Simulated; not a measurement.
# MgS/SrO: band offsets and transmission through a thin layer, part 4 of 5

Wanted: offsets, T(E) and decay with thickness for MgS/SrO. The lead is MgS rock salt(001) and the layer set into it SrO rock salt(001), on a common net of side 3.688 Å (-0.3 % and +0.3 % against typed lattice constants near PBE's). Layer spacings come from each crystal relaxed along the normal on that net, and the joins take the mean spacing. The first steps treat the bulk crystals alone. r2SCAN has lattice constants of its own, so the true strain differs.

r2SCAN DFT, plane waves, PAW files (the session's first sound run).

So far. Step 9 (Transmission through the layer, stack MgS 7 / SrO 5 …): At the listed wavevectors the lead's channels close after -0.15 eV and open again at +3.36 eV (grid energies). At +3.56 eV, 0.2 eV over the upper of these grid energies, the mean transmission is 5.0e-5, and at -0.35 eV it is 0.91. In the worse lead the potential repeats within 2.5 meV, which the program lets pass.

### 11. Band offsets

This step: Band offsets by the line-up of averaged potentials, r2SCAN DFT, plane waves, PAW files.

The middles of both crystals in the thickest stack are taken as bulk-like. The averaged potential there ties each bulk run's band edges to one scale.

File align.yaml:

```yaml
offset:
  left: { bulk: { run: MgS.run }, window: [5.836, 11.03], period: 2.5972 }
  right: { bulk: { run: SrO.run }, window: [21.804, 26.085], period: 2.5654 }
  interface: { run: b5.run, axis: 3 }
```

Launch:

```
$ dft align-bands align.yaml -- --threads 4 --pin off
```

Numbers of over 12 decimals in the logs are rounded to 6 here.

Log:

```text
valence offset +0.149 eV, conduction offset +0.440 eV (right less left)
  left: levels by r2scan on the potential of r2scan; from 5.84 to 11.03 Å its average varies by 0.0015 eV and climbs by +0.0003; the bulk's density to 0.00 %
  right: levels by r2scan on the potential of r2scan; from 21.80 to 26.09 Å its average varies by 0.0011 eV and climbs by +0.0010; the bulk's density to 0.00 %
  line-up -1.7248 eV
```

Run time: 0.07 s. Hardware: 4 threads of Arm Neoverse V2, shared host.

Numbers from this step:

| Item | Value |
| --- | --- |
| valence-band offset | 0.1492 eV |
| conduction-band offset | 0.4404 eV |
| line-up of the mean potentials | -1.725 eV |
| climb of the potential across the left window | 3.08e-4 eV |
| climb of the potential across the right window | 0.001029 eV |

The valence offset is +0.15 eV. Inside the windows the averaged potential varies by 0.0015 eV at most, within the program's limit of 0.03 eV. By hand: the valence edge lies +3.310 eV from the mean potential in the first crystal and +5.184 eV in the second, and the means differ by -1.725 eV across the join, so the offset is (+5.184) − (+3.310) + (-1.725) = +0.149 eV.

### 12. The alignment as a diagram

This step: Band alignment, r2SCAN DFT, plane waves, PAW files.

No new run: the edges on one scale.

The band alignment (eV, zero at the valence edge of the left side):

```
              conduction bottom  valence top
MgS (r2SCAN)               3.44         0.00
SrO (r2SCAN)               3.88         0.15
```

### 13. Relaxing the interfaces

This step: r2SCAN DFT, plane waves, PAW files.

The stack is relaxed at a fixed cell, since the spacings at the joins were only estimated. The total length stays as laid. The atoms in the middle of the lead are held.

File input.yaml:

```yaml
crystal:
  lattice:
    - [3.688, 0.0, 0.0]
    - [0.0, 3.688, 0.0]
    - [0.0, 0.0, 31.0074290402]
  atoms:
    - { symbol: S, position: [0.0, 0.0, 0.0] }
    - { symbol: Mg, position: [0.5, 0.5, 0.0] }
    - { symbol: S, position: [0.5, 0.5, 0.0837605237] }
    - { symbol: Mg, position: [0.0, 0.0, 0.0837605237] }
    - { symbol: S, position: [0.0, 0.0, 0.1675210474] }
    - { symbol: Mg, position: [0.5, 0.5, 0.1675210474] }
    - { symbol: S, position: [0.5, 0.5, 0.2512815711] }
    - { symbol: Mg, position: [0.0, 0.0, 0.2512815711] }
    - { symbol: S, position: [0.0, 0.0, 0.3350420948] }
    - { symbol: Mg, position: [0.5, 0.5, 0.3350420948] }
    - { symbol: S, position: [0.5, 0.5, 0.4188026185] }
    - { symbol: Mg, position: [0.0, 0.0, 0.4188026185] }
    - { symbol: S, position: [0.0, 0.0, 0.5025631422] }
    - { symbol: Mg, position: [0.5, 0.5, 0.5025631422] }
    - { symbol: O, position: [0.5, 0.5, 0.5858110375] }
    - { symbol: Sr, position: [0.0, 0.0, 0.5858110375] }
    - { symbol: O, position: [0.0, 0.0, 0.6685463043] }
    - { symbol: Sr, position: [0.5, 0.5, 0.6685463043] }
    - { symbol: O, position: [0.5, 0.5, 0.7512815711] }
    - { symbol: Sr, position: [0.0, 0.0, 0.7512815711] }
    - { symbol: O, position: [0.0, 0.0, 0.8340168379] }
    - { symbol: Sr, position: [0.5, 0.5, 0.8340168379] }
    - { symbol: O, position: [0.5, 0.5, 0.9167521047] }
    - { symbol: Sr, position: [0.0, 0.0, 0.9167521047] }
kpoints:
  mp_grid: { grid: [8, 8, 1] }
scf:
  occupations: { method: fixed }
  max_iter: 120
hamiltonian:
  xc: r2scan
relax:
  f_tol: 0.03
  max_steps: 40
  constraints: [{ sites: [2, 3, 4, 5, 6, 7, 8, 9, 10, 11] }]
output:
  forces: true
```

Launch:

```
$ dft run input.yaml --threads 4 --pin off --max-ram 10240MiB --backend cpu --events-out ev --progress --plain --runs-dir out
```

Log:

```text
[...]
Crystal: 24 atoms, lattice volume = 421.743 Å³
Basis set: ecut = 500 eV, 10721 PW (Γ), exchange–correlation on 108×108×960 points (64 copies of the dense FFT grid, shifted against one another)
Bands: 120, of which v1, the nominal top of the filled ones, is band 96 counted from 1 (95 counted from 0)
Symmetry: 16 space group operations
[...]
k-points: 15 of 64
[...]
SCF iter   1: F=—  HF=-40482.573168 eV  |F-HF|=—  |Δ(HF+E_count)|=         —  Δρ=7.47e-3  dr2=2.30e-1  dr2_τ=3.19e-1  ethr=1.77e-3  ⟨swp⟩=5.4  Hψ=5766  notcnv=0  defer=311
[...]
SCF iter   7: F=-40483.285419 eV  HF=-40483.285418 eV  |F-HF|=1.27e-7  |Δ(HF+E_count)|=   5.97e-6  Δρ=1.74e-5  dr2=8.67e-7  dr2_τ=1.17e-7  ethr=1.17e-8  ⟨swp⟩=4.8  Hψ=5618  notcnv=0
SCF 1 converged in 7 iterations: F = -40483.285419 eV  dr2 = 8.67e-7
[...]
relax step   1: F+E_penalty+E_count = -40483.28541854 eV  Δ(F+E_penalty+E_count) = +0.000e0 eV  max|allowed force component| = 2.337e0 eV/Å  Δτ_max = 0.0000 Å  (7 SCF iters, dr2 threshold 2.25e-5 eV, accepted)
[...]
SCF iter   6: F=-40483.423180 eV  HF=-40483.423178 eV  |F-HF|=1.32e-6  |Δ(HF+E_count)|=   2.25e-5  Δρ=6.73e-5  dr2=1.57e-5  dr2_τ=1.43e-6  ethr=5.21e-8  ⟨swp⟩=3.2  Hψ=6735  notcnv=0
SCF 2 converged in 6 iterations: F = -40483.423180 eV  dr2 = 1.57e-5
relax step   2: F+E_penalty+E_count = -40483.42317980 eV  Δ(F+E_penalty+E_count) = -1.378e-1 eV  max|allowed force component| = 2.079e0 eV/Å  Δτ_max = 0.1948 Å  (6 SCF iters, dr2 threshold 1.00e-4 eV, accepted)
SCF iter   1: F=—  HF=-40483.568550 eV  |F-HF|=—  |Δ(HF+E_count)|=         —  Δρ=9.52e-3  dr2=5.76e-1  dr2_τ=2.97e0  ethr=2.87e-3  ⟨swp⟩=5.5  Hψ=4653  notcnv=0  defer=288
[...]
SCF iter   6: F=-40483.652803 eV  HF=-40483.652811 eV  |F-HF|=7.81e-6  |Δ(HF+E_count)|=   2.14e-5  Δρ=6.58e-5  dr2=1.70e-5  dr2_τ=2.05e-6  ethr=5.21e-8  ⟨swp⟩=3.0  Hψ=6796  notcnv=0
SCF 3 converged in 6 iterations: F = -40483.652803 eV  dr2 = 1.70e-5
relax step   3: F+E_penalty+E_count = -40483.65280299 eV  Δ(F+E_penalty+E_count) = -2.296e-1 eV  max|allowed force component| = 1.148e0 eV/Å  Δτ_max = 0.1684 Å  (6 SCF iters, dr2 threshold 1.00e-4 eV, accepted)
[...]
relax step   4: F+E_penalty+E_count = -40483.76382548 eV  Δ(F+E_penalty+E_count) = -1.110e-1 eV  max|allowed force component| = 1.038e-1 eV/Å  Δτ_max = 0.0548 Å  (5 SCF iters, dr2 threshold 1.00e-4 eV, accepted)
[...]
relax step   5: F+E_penalty+E_count = -40483.76616185 eV  Δ(F+E_penalty+E_count) = -2.336e-3 eV  max|allowed force component| = 4.488e-2 eV/Å  Δτ_max = 0.0117 Å  (6 SCF iters, accepted)
SCF iter   1: F=—  HF=-40483.765317 eV  |F-HF|=—  |Δ(HF+E_count)|=         —  Δρ=5.01e-4  dr2=1.17e-3  dr2_τ=1.12e-2  ethr=4.04e-6  ⟨swp⟩=5.7  Hψ=3943  notcnv=0  defer=330
[...]
SCF iter   6: F=-40483.767120 eV  HF=-40483.767120 eV  |F-HF|=3.98e-9  |Δ(HF+E_count)|=   8.08e-8  Δρ=2.30e-6  dr2=1.57e-8  dr2_τ=1.60e-9  ethr=5.21e-11  ⟨swp⟩=4.3  Hψ=5813  notcnv=0
SCF 6 converged in 6 iterations: F = -40483.767120 eV  dr2 = 1.57e-8
relax step   6: F+E_penalty+E_count = -40483.76711982 eV  Δ(F+E_penalty+E_count) = -9.580e-4 eV  max|allowed force component| = 1.959e-2 eV/Å  Δτ_max = 0.0081 Å  (6 SCF iters, accepted)
[...]
SCF iter   2: F=-40483.767120 eV  HF=-40483.767120 eV  |F-HF|=2.03e-9  |Δ(HF+E_count)|=   4.29e-9  Δρ=1.32e-6  dr2=6.00e-9  dr2_τ=5.00e-10  ethr=8.17e-12  ⟨swp⟩=4.0  Hψ=4326  notcnv=0
SCF 7 converged in 2 iterations: F = -40483.767120 eV  dr2 = 6.00e-9
SCF converged after 2 iterations
Free energy (F): -40483.767120 eV
[...]
Internal energy: -40483.767120 eV  (E = F + TS)
E sigma→0 (E₀):  -40483.767120 eV
Fermi energy:    7.401278 eV
[...]
--- Forces (eV/Å), atoms counted from 1 ---
  atom   1  S      0.00000000     0.00000000    -0.01959910
  atom   2  Mg     0.00000000     0.00000000    -0.00689776
  atom   3  S      0.00000000     0.00000000    -0.25931901
  atom   4  Mg     0.00000000     0.00000000     0.38090779
  atom   5  S      0.00000000     0.00000000     0.00140314
  atom   6  Mg     0.00000000     0.00000000     0.00200482
  atom   7  S      0.00000000     0.00000000     0.00000000
  atom   8  Mg     0.00000000     0.00000000     0.00000000
  atom   9  S      0.00000000     0.00000000    -0.00140314
  atom  10  Mg     0.00000000     0.00000000    -0.00200482
  atom  11  S      0.00000000     0.00000000     0.25931901
  atom  12  Mg     0.00000000     0.00000000    -0.38090779
  atom  13  S      0.00000000     0.00000000     0.01959910
  atom  14  Mg     0.00000000     0.00000000     0.00689776
  atom  15  O      0.00000000     0.00000000    -0.00420380
  atom  16  Sr     0.00000000     0.00000000    -0.00665056
  atom  17  O      0.00000000     0.00000000     0.00927607
  atom  18  Sr     0.00000000     0.00000000    -0.01666363
  atom  19  O      0.00000000     0.00000000     0.00000000
  atom  20  Sr     0.00000000    -0.00000000     0.00000000
  atom  21  O      0.00000000     0.00000000    -0.00927607
  atom  22  Sr     0.00000000     0.00000000     0.01666363
  atom  23  O      0.00000000     0.00000000     0.00420380
  atom  24  Sr     0.00000000     0.00000000     0.00665056
  max |Σ_I F_I| component: 2.86e-17 eV/Å
--- Relaxed structure (6 steps of the walk, 6 accepted, 0 SCFs on fresh bases) ---
  F+E_penalty+E_count = -40483.76711982 eV   max|allowed force component| = 1.959e-2 eV/Å
  atoms:
    - { symbol: S, position: [0, 0, 0.00298247] }
    - { symbol: Mg, position: [0.500000, 0.500000, -0.00413307] }
    - { symbol: S, position: [0.500000, 0.500000, 0.083761] }
    - { symbol: Mg, position: [0.0, 0.0, 0.083761] }
    - { symbol: S, position: [0.0, 0.0, 0.167521] }
    - { symbol: Mg, position: [0.500000, 0.500000, 0.167521] }
    - { symbol: S, position: [0.500000, 0.500000, 0.251282] }
    - { symbol: Mg, position: [0.0, 0.0, 0.251282] }
    - { symbol: S, position: [0.0, 0.0, 0.335042] }
    - { symbol: Mg, position: [0.500000, 0.500000, 0.335042] }
    - { symbol: S, position: [0.500000, 0.500000, 0.418803] }
    - { symbol: Mg, position: [0.0, 0.0, 0.418803] }
    - { symbol: S, position: [0, 0, 0.499581] }
    - { symbol: Mg, position: [0.500000, 0.500000, 0.506696] }
    - { symbol: O, position: [0.500000, 0.500000, 0.584611] }
    - { symbol: Sr, position: [0, 0, 0.588282] }
    - { symbol: O, position: [0, 0, 0.669764] }
    - { symbol: Sr, position: [0.500000, 0.500000, 0.668909] }
    - { symbol: O, position: [0.500000, 0.500000, 0.7512815711] }
    - { symbol: Sr, position: [0, 0, 0.7512815711] }
    - { symbol: O, position: [0, 0, 0.832799] }
    - { symbol: Sr, position: [0.500000, 0.500000, 0.833654] }
    - { symbol: O, position: [0.500000, 0.500000, 0.917952] }
    - { symbol: Sr, position: [0, 0, 0.914281] }
```

Wall time 97 s (4 threads); peak memory 2.4 GiB.

Relaxation path:

```
step  energy less that of the first step (eV)  largest force component (eV/Å)
   1                                   0.0000                          2.3372
   2                                  -0.1378                          2.0792
   3                                  -0.3674                          1.1484
   4                                  -0.4784                          0.1038
   5                                  -0.4807                          0.0449
   6                                  -0.4817                          0.0196
```

The run keeps the 16 symmetry operations that it works with, so distortions that break them were not tested.

The atoms that moved most (Å):

```
atom     dx     dy      dz  length
 Mg2  0.000  0.000  -0.128   0.128
Mg14  0.000  0.000   0.128   0.128
 S13  0.000  0.000  -0.092   0.092
  S1  0.000  0.000   0.092   0.092
Sr24  0.000  0.000  -0.077   0.077
Sr16  0.000  0.000   0.077   0.077
 O21  0.000  0.000  -0.038   0.038
 O17  0.000  0.000   0.038   0.038
```

The relaxed structure:

```cif
data_structure
_symmetry_space_group_name_H-M 'P 1'
_symmetry_Int_Tables_number 1
_cell_length_a 3.6880
_cell_length_b 3.6880
_cell_length_c 31.0074
_cell_angle_alpha 90.000
_cell_angle_beta 90.000
_cell_angle_gamma 90.000
_cell_volume 421.74
loop_
_atom_site_label
_atom_site_type_symbol
_atom_site_fract_x
_atom_site_fract_y
_atom_site_fract_z
_atom_site_occupancy
S1 S 0.00000 0.00000 0.00298 1
Mg2 Mg 0.50000 0.50000 0.99587 1
S3 S 0.50000 0.50000 0.08376 1
Mg4 Mg 0.00000 0.00000 0.08376 1
S5 S 0.00000 0.00000 0.16752 1
Mg6 Mg 0.50000 0.50000 0.16752 1
S7 S 0.50000 0.50000 0.25128 1
Mg8 Mg 0.00000 0.00000 0.25128 1
S9 S 0.00000 0.00000 0.33504 1
Mg10 Mg 0.50000 0.50000 0.33504 1
S11 S 0.50000 0.50000 0.41880 1
Mg12 Mg 0.00000 0.00000 0.41880 1
S13 S 0.00000 0.00000 0.49958 1
Mg14 Mg 0.50000 0.50000 0.50670 1
O15 O 0.50000 0.50000 0.58461 1
Sr16 Sr 0.00000 0.00000 0.58828 1
O17 O 0.00000 0.00000 0.66976 1
Sr18 Sr 0.50000 0.50000 0.66891 1
O19 O 0.50000 0.50000 0.75128 1
Sr20 Sr 0.00000 0.00000 0.75128 1
O21 O 0.00000 0.00000 0.83280 1
Sr22 Sr 0.50000 0.50000 0.83365 1
O23 O 0.50000 0.50000 0.91795 1
Sr24 Sr 0.00000 0.00000 0.91428 1
```

This step gave:

| Quantity | Value |
| --- | --- |
| free energy | -40483.7671 eV |
| Fermi energy | 7.401 eV |

The largest force component on a free atom ends at 0.020 eV/Å.

### 14. T(E) with relaxed joins, stack MgS 7 / SrO 5, barrier thickness 12.84 Å

This step: r2SCAN DFT, plane waves, PAW files; ballistic transmission by layer matching, the first crystal as both leads.

T(E) again on the relaxed positions.

File input.yaml:

```yaml
crystal:
  lattice:
    - [3.688, 0.0, 0.0]
    - [0.0, 3.688, 0.0]
    - [0.0, 0.0, 31.0074290402]
  atoms:
    - { symbol: S, position: [0.0, 0.0, 0.0029824745] }
    - { symbol: Mg, position: [0.5, 0.5, -0.0041330724] }
    - { symbol: S, position: [0.5, 0.5, 0.0837605237] }
    - { symbol: Mg, position: [0.0, 0.0, 0.0837605237] }
    - { symbol: S, position: [0.0, 0.0, 0.1675210474] }
    - { symbol: Mg, position: [0.5, 0.5, 0.1675210474] }
    - { symbol: S, position: [0.5, 0.5, 0.2512815711] }
    - { symbol: Mg, position: [0.0, 0.0, 0.2512815711] }
    - { symbol: S, position: [0.0, 0.0, 0.3350420948] }
    - { symbol: Mg, position: [0.5, 0.5, 0.3350420948] }
    - { symbol: S, position: [0.5, 0.5, 0.4188026185] }
    - { symbol: Mg, position: [0.0, 0.0, 0.4188026185] }
    - { symbol: S, position: [0.0, 0.0, 0.4995806677] }
    - { symbol: Mg, position: [0.5, 0.5, 0.5066962146] }
    - { symbol: O, position: [0.5, 0.5, 0.5846112791] }
    - { symbol: Sr, position: [0.0, 0.0, 0.5882824364] }
    - { symbol: O, position: [0.0, 0.0, 0.6697644247] }
    - { symbol: Sr, position: [0.5, 0.5, 0.6689089175] }
    - { symbol: O, position: [0.5, 0.5, 0.7512815711] }
    - { symbol: Sr, position: [0.0, 0.0, 0.7512815711] }
    - { symbol: O, position: [0.0, 0.0, 0.8327987175] }
    - { symbol: Sr, position: [0.5, 0.5, 0.8336542247] }
    - { symbol: O, position: [0.5, 0.5, 0.9179518631] }
    - { symbol: Sr, position: [0.0, 0.0, 0.9142807058] }
kpoints:
  mp_grid: { grid: [8, 8, 1] }
scf:
  occupations: { method: fixed }
  max_iter: 120
hamiltonian:
  xc: r2scan
output:
  eigenvalues: true
  dos: null
  transmission:
    leads: [[6, 8]]
    kpoints: [[0.0, 0.0]]
    e_range: [-1.5, 5.4]
    de: 0.09
  write_potential: true
  write_density: true
  volumetric_format: npy
checkpoint:
  write: relaxed.run
  compress: false
  write_wavefunctions: false
```

Log:

```text
[...]
Crystal: 24 atoms, lattice volume = 421.743 Å³
Basis set: ecut = 500 eV, 10721 PW (Γ), exchange–correlation on 108×108×960 points (64 copies of the dense FFT grid, shifted against one another)
Bands: 120, of which v1, the nominal top of the filled ones, is band 96 counted from 1 (95 counted from 0)
Symmetry: 16 space group operations
[...]
k-points: 15 of 64
[...]
SCF iter   1: F=—  HF=-40483.116217 eV  |F-HF|=—  |Δ(HF+E_count)|=         —  Δρ=7.24e-3  dr2=4.68e-1  dr2_τ=3.12e-1  ethr=1.77e-3  ⟨swp⟩=6.5  Hψ=6393  notcnv=0  defer=296
[...]
SCF iter   9: F=-40483.767120 eV  HF=-40483.767120 eV  |F-HF|=2.93e-9  |Δ(HF+E_count)|=   1.11e-7  Δρ=1.64e-6  dr2=1.07e-8  dr2_τ=5.88e-10  ethr=5.21e-11  ⟨swp⟩=18.5  Hψ=11716  notcnv=0
SCF 1 converged in 9 iterations: F = -40483.767120 eV  dr2 = 1.07e-8
[...]
transmission: 12 of 51 steps passed
transmission: 20 of 51 steps passed
[...]
transmission: 51 of 51 steps passed
SCF converged after 9 iterations
Free energy (F): -40483.767120 eV
[...]
Internal energy: -40483.767120 eV  (E = F + TS)
E sigma→0 (E₀):  -40483.767120 eV
Fermi energy:    7.401269 eV
[...]
--- Band table (eV; the first three rows and the last of 15) ---
  k-point 0: bands = [... 92 lower, 7.1054, 7.2123, 7.4013, 7.4013, 9.3922, 9.8424, 10.2905, 10.6405, ... 20 higher]
  k-point 1: bands = [... 92 lower, 7.1098, 7.1448, 7.2836, 7.3845, 9.7926, 10.2188, 10.7462, 10.9773, ... 20 higher]
  k-point 2: bands = [... 92 lower, 7.0006, 7.0148, 7.1009, 7.3117, 10.8293, 11.1775, 11.6915, 11.7459, ... 20 higher]
  k-point 14: bands = [... 92 lower, 5.7001, 5.7088, 5.7180, 5.7180, 9.6657, 9.6657, 10.5456, 10.5456, ... 20 higher]
--- Transmission ---
  basis      : 145 plane waves across, 51 finite elements along
  points     : 1, as listed
[...]
channels       : 0.000000e0 a spin
[...]
slowest decay  : 0.2275 /Å at (0.0000, 0.0000)
  junction   : crystal 0 to crystal 0, 8.39 to 36.80 Å
    transmission   : 0.000000e0 a spin
[...]
```

Elapsed: 34 s, on 4 threads; peak memory 2.5 GiB; 2.2 min of CPU time.

This step gave:

```
gap on the k-mesh                : 1.991 eV
potential step in the lower lead : 1.9 meV
```

One spin. Transmission, mean over the listed wavevectors against energy, zero at the highest filled level on the SCF mesh:

```
energy (eV)  transmission, mean over the listed wavevectors
      -1.50                                          0.0397
      -1.23                                          0.0112
      -1.05                                         0.00589
      -0.78                                         0.00257
      -0.60                                         0.00154
      -0.33                                          6.9e-4
      -0.06                                          2.0e-4
       0.03                                          7.5e-5
       0.12                                               0
       0.39                                               0
       0.66                                               0
       0.84                                               0
       1.11                                               0
       1.29                                               0
       1.56                                               0
       1.83                                               0
       2.01                                               0
       2.28                                               0
       2.55                                               0
       2.73                                               0
       3.00                                               0
       3.18                                               0
       3.45                                               0
       3.72                                           1.000
       3.90                                           0.948
       4.17                                           0.884
       4.44                                           0.868
       4.62                                           0.803
       4.89                                           0.765
       5.07                                            1.05
       5.16                                            1.13
       5.34                                           0.963
```

At the listed wavevectors the lead's channels close after +0.03 eV and open again at +3.63 eV (grid energies). At +3.83 eV, 0.2 eV over the upper of these grid energies, the mean transmission is 0.97, and at -0.17 eV it is 3.7e-4. In the worse lead the potential repeats within 1.9 meV, which the program lets pass.

### 15. Band offsets on the relaxed joins

This step: Band offsets by the line-up of averaged potentials, r2SCAN DFT, plane waves, PAW files.

The spacings at the joins set the interface dipole, so the alignment is repeated on the relaxed stack.

File align.yaml:

```yaml
offset:
  left: { bulk: { run: MgS.run }, window: [5.836, 11.03], period: 2.5972 }
  right: { bulk: { run: SrO.run }, window: [21.804, 26.085], period: 2.5654 }
  interface: { run: relaxed.run, axis: 3 }
```

Launch:

```
$ dft align-bands align.yaml -- --threads 4 --pin off
```

Log:

```text
valence offset -2.016 eV, conduction offset -1.725 eV (right less left)
[...]
line-up -3.8902 eV
  of the cell's run: the potential's macroscopic average varies by 0.1881 eV from 21.804 to 26.085 Å, more than 0.03 eV: the crystal is too thin there to have an interior, or the window reaches out of it, or the period is not the layers'
```

The job ended after 0.07 s (4 threads).

Numbers from this step:

```
valence-band offset                            : -2.016 eV
conduction-band offset                         : -1.725 eV
line-up of the mean potentials                 : -3.890 eV
climb of the potential across the left window  : 0.001307 eV
climb of the potential across the right window : -0.02483 eV
```

The valence offset is -2.02 eV. The program warns that the averaged potential varies by up to 0.19 eV inside a window, over its limit of 0.03 eV, so these middles are not quite bulk-like. By hand: the valence edge lies +3.310 eV from the mean potential in the first crystal and +5.184 eV in the second, and the means differ by -3.890 eV across the join, so the offset is (+5.184) − (+3.310) + (-3.890) = -2.016 eV.

(Part 4 of 5 ends here.)

[Logs are printed without paths, hosts, clocks, repeated set-up lines and the standing remarks that a program may print on its own settings, such as how far it seeks lower states.]

[Hosts, paths, dates, database ids (printed as entryN), source tags and the programs' standing remarks are cut or masked in the printed files.]
